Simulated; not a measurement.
# SrCaC4 (Ca on 50 % of the Sr sites, one arrangement): spectral function in the small cell's zone, part 4 of 4

Wanted: the spectral function A(k,E) of SrCaC4 (Ca on 50 % of the Sr sites, one arrangement) along the parent's path.

DFT, PBEsol, plane-wave PAW, default files, scalar-relativistic.

So far. Step 3 (Unfolding onto the small cell): The largest force component on a free atom is 0.006 eV/Å, so the atoms are at rest for these settings too.

The structure was built from a prototype and need not be the compound's stable phase.

## (4) Before relaxation (continued)

The DOS has structure finer than the step of the table below, so its rows give means over 1 eV, whole bins alone (the curve runs from -21.8 to 6.08 eV). Peaks (eV: height): total -19.9: 96.9, -14.7: 69.2, -12.2: 46.9, -1.6: 46.3; C 2p -12.2: 12.0, -2.9: 13.9, -1.6: 43.6, -0.3: 21.5; C 2s -12.2: 30.1, -2.9: 6.79, -0.3: 6.77; Sr 5s -12.4: 0.693, -3.0: 1.17, -0.4: 1.11, 5.9: 0.540; Ca 3d* -0.3: 2.01.

* holds the states left over by the projection beside any projected weight of its own. DOS against E, zero at the valence-band maximum; means over each step; 7 of 10 lines; values in states/eV/cell:

| E (eV) | total | C 2p | C 2s | Sr 5s | Ca 3d* | Ca 4s | Sr 5p |
| --- | --- | --- | --- | --- | --- | --- | --- |
| -21 | 0 | 0 | 0 | 0 | 0 | 0 | 0 |
| -20 | 24.0 | 0.184 | 0.0594 | 0.0246 | 0 | 0.00751 | 0 |
| -19 | 0 | 0 | 0 | 0 | 0 | 0 | 0 |
| -18 | 0 | 0 | 0 | 0 | 0 | 0 | 0 |
| -17 | 0 | 0 | 0 | 0 | 0 | 0 | 0 |
| -16 | 0 | 0 | 0 | 0 | 0 | 0 | 0 |
| -15 | 21.2 | 0.555 | 0.785 | 0.0440 | 0 | 0.0744 | 0 |
| -14 | 2.79 | 0.0701 | 0.0174 | 0.00273 | 0 | 0.00106 | 0 |
| -13 | 1.52 | 0.381 | 0.989 | 0.0554 | 0 | 0.0409 | 0.0350 |
| -12 | 14.5 | 3.69 | 9.36 | 0.191 | 6.7e-4 | 0.134 | 0.918 |
| -11 | 0 | 0 | 0 | 0 | 0 | 0 | 0 |
| -10 | 0 | 0 | 0 | 0 | 0 | 0 | 0 |
| -9 | 0 | 0 | 0 | 0 | 0 | 0 | 0 |
| -8 | 0 | 0 | 0 | 0 | 0 | 0 | 0 |
| -7 | 0 | 0 | 0 | 0 | 0 | 0 | 0 |
| -6 | 0 | 0 | 0 | 0 | 0 | 0 | 0 |
| -5 | 0 | 0 | 0 | 0 | 0 | 0 | 0 |
| -4 | 0.410 | 0.227 | 0.109 | 0.0286 | 0.00417 | 0.0405 | 0.00114 |
| -3 | 15.0 | 9.07 | 4.17 | 0.679 | 0.231 | 0.674 | 0.131 |
| -2 | 25.4 | 22.2 | 1.97 | 0.287 | 0.447 | 0.201 | 0.212 |
| -1 | 11.8 | 10.00 | 0.898 | 0.248 | 0.288 | 0.249 | 0.102 |
| 0 | 11.3 | 7.55 | 2.38 | 0.319 | 0.726 | 0.268 | 0.0802 |
| 1 | 0 | 0 | 0 | 0 | 0 | 0 | 0 |
| 2 | 0.0622 | 0.0347 | 1.1e-4 | 2.0e-4 | 0.0269 | 1.3e-4 | 5.6e-5 |
| 3 | 2.45 | 1.20 | 0.0167 | 0.00626 | 1.22 | 0.00438 | 0.00175 |
| 4 | 8.59 | 3.95 | 0.0943 | 0.0420 | 4.46 | 0.0399 | 0.00575 |
| 5 | 12.8 | 5.15 | 0.177 | 0.159 | 7.08 | 0.262 | 0.00862 |

Side by side:

| quantity | this run | base run | difference |
| --- | --- | --- | --- |
| gap on the k-mesh (eV) | 2.3606 | 1.8620 | 0.499 |

One result that differs is the gap on the k-mesh, 2.36 eV against 1.86 eV.

## (5) Another try

In this try the input is made faulty on purpose, to show what that does.

This step: DFT, PBEsol, plane-wave PAW, default files, scalar-relativistic; changed: crystal.atoms[0].spin = 2.0, scf.max_iter = 50.

input.yaml

```yaml
crystal:
  lattice:
    - [6.8205777678, 0.0, 0.0]
    - [0.0, -8.6306722932, 0.0]
    - [2.2363278701, 4.3153361466, -7.1942815194]
  atoms:
    - { symbol: Sr, position: [0.5, 0.4669267698, 0.25], spin: 2.0 }
    - { symbol: Sr, position: [0.5, 0.9669267698, 0.25] }
    - { symbol: Ca, position: [0.0, 0.7186252114, 0.25] }
    - { symbol: Ca, position: [0.0, 0.2186252114, 0.25] }
    - { symbol: Ca, position: [0.5, 0.0313747886, 0.75] }
    - { symbol: Ca, position: [0.5, 0.5313747886, 0.75] }
    - { symbol: Sr, position: [0.0, 0.2830732302, 0.75] }
    - { symbol: Sr, position: [0.0, 0.7830732302, 0.75] }
    - { symbol: C, position: [0.2590535643, 0.7948878165, 0.4350452125] }
    - { symbol: C, position: [0.2590535643, 0.2948878165, 0.4350452125] }
    - { symbol: C, position: [0.7888299167, 0.0428613874, 0.4461488396] }
    - { symbol: C, position: [0.7888299167, 0.5428613874, 0.4461488396] }
    - { symbol: C, position: [0.7409464357, 0.6098426039, 0.0649547875] }
    - { symbol: C, position: [0.7409464357, 0.1098426039, 0.0649547875] }
    - { symbol: C, position: [0.2111700833, 0.8467125478, 0.0538511604] }
    - { symbol: C, position: [0.2111700833, 0.3467125478, 0.0538511604] }
    - { symbol: C, position: [0.7111700833, 0.7071386126, 0.5538511604] }
    - { symbol: C, position: [0.7111700833, 0.2071386126, 0.5538511604] }
    - { symbol: C, position: [0.2409464357, 0.9551121835, 0.5649547875] }
    - { symbol: C, position: [0.2409464357, 0.4551121835, 0.5649547875] }
    - { symbol: C, position: [0.2888299167, 0.9032874522, 0.9461488396] }
    - { symbol: C, position: [0.2888299167, 0.4032874522, 0.9461488396] }
    - { symbol: C, position: [0.7590535643, 0.1401573961, 0.9350452125] }
    - { symbol: C, position: [0.7590535643, 0.6401573961, 0.9350452125] }
kpoints:
  mp_grid: { grid: [6, 4, 4] }
scf:
  occupations: { method: fermi_dirac, width: 0.05 }
  n_extra_bands: 25
  max_iter: 50
hamiltonian:
  xc: pbesol
  pseudopotentials: { kind: paw }
output:
  forces: true
  stress: true
  eigenstates:
    kpoints:
      - [0.0, 0.0, 0.0]
      - [0.0, -0.359745, 0.1798725]
      - [0.0, 0.28051, 0.359745]
      - [0.0, -0.079235, -0.4603825]
      - [0.0, -0.43898, -0.28051]
      - [0.0, -0.28051, 0.140255]
      # [... 10 more points ...]
      - [0.0, 0.339494, -0.169747]
      - [0.0, -0.330253, -0.3348735]
    e_range: [-9.0, 4.0]
    unfold: { supercell_matrix: [[1, 1, 0], [2, -2, 0], [-1, 1, -1]] }
```

Command:

```bash
$ dft run input.yaml --threads 8 --pin off --max-ram 12288MiB --backend cpu --events-out ev --progress --plain --runs-dir out
```

Numbers of over 12 decimals in the logs are rounded to 6 here.

What it wrote:

```text
Error: inconsistent input (magnetization.spin_polarized): false but per-atom `spin:`, `per_species`, `initial_magnetization`, `magnetic_field`, or `spin_locking` is set
```

The job ended after 0.02 s (8 threads of Intel Xeon at 2.60GHz (Ice Lake), shared host; peak memory 0.044 GiB).

The run ended with an error.

The program's message: “Error: inconsistent input (magnetization.spin_polarized): false but per-atom `spin:`, `per_species`, `initial_magnetization`, `magnetic_field`, or `spin_locking` is set”

The change that led to it: crystal.atoms[0].spin = 2.0.

## (6) What came out

```yaml
least_gap_of_the_main_run_on_its_meshes_and_path: 1.86 eV
valence_top_among_the_solved_points: 0.00 eV, weight 0.50 at (0.75, 0.25, 0.00) of the small cell's zone
conduction_bottom_among_the_solved_points: 1.86 eV, weight 0.97 at (0.50, 0.50, 0.00) of the small cell's zone
weight_of_the_stored_levels_near_the_edges_6_ev_each_way_at_most_held_by_levels_of_under_half_a_state: 15 %, in 8.1 levels a point
strongest_listed_peak_within_13_ev_of_the_zero_at_1486p7_ev: 11.9 eV binding, mostly C 2s
strongest_listed_peak_within_13_ev_of_the_zero_at_21p2_ev: 1.4 eV binding, mostly C 2p
```

What this shows: In SrCaC4 (Ca on 50 % of the Sr sites, one arrangement), 65 % of the unfolded weight of the stored levels near the edges (6 eV each way at most) lies in levels of weight 0.8 or more, which follow one band of the small cell, and 15 % in levels under 0.5; close or degenerate levels can share a band's weight without a visible splitting, and the cell has a gap of 1.86 eV. At 21.2 eV the valence spectrum has its highest listed peaks within 10.8 eV at 0.6 eV (C 2p), 1.4 eV (C 2p) and 3.4 eV (C 2p). At 1486.7 eV the valence spectrum has its highest listed peaks within 13 eV at 0.5 eV (C 2s), 3.5 eV (C 2s) and 11.9 eV (C 2s), and the deeper Sr 4p line at 15.1 eV is higher still (without the spin–orbit splitting that a measurement shows). The shell named is the one with most of the intensity, cross sections included, not always the one with most states there. With atoms on the ideal sites, the gap moves from 1.86 to 2.36 eV. Semilocal Kohn–Sham gaps are too small. Point labels of the unfolded spectra are those of the small cell's ideal zone; band tables of other cells use their own zones, and a strained cell shifts the points a little. One cell of 24 atoms and one direction of each star were sampled; over many such cells the split levels would merge into broadened bands.

[Logs are printed without paths, hosts, clocks, repeated set-up lines and the standing remarks that a program may print on its own settings, such as how far it seeks lower states.]

[Hosts, paths, dates, database ids (printed as entryN), source tags and the programs' standing remarks are cut or masked in the printed files.]

[Maps of the electrostatic potential energy from the program leave out the sawtooth potential of an applied field or a dipole correction, so their vacuum need not be flat; work functions include it.]
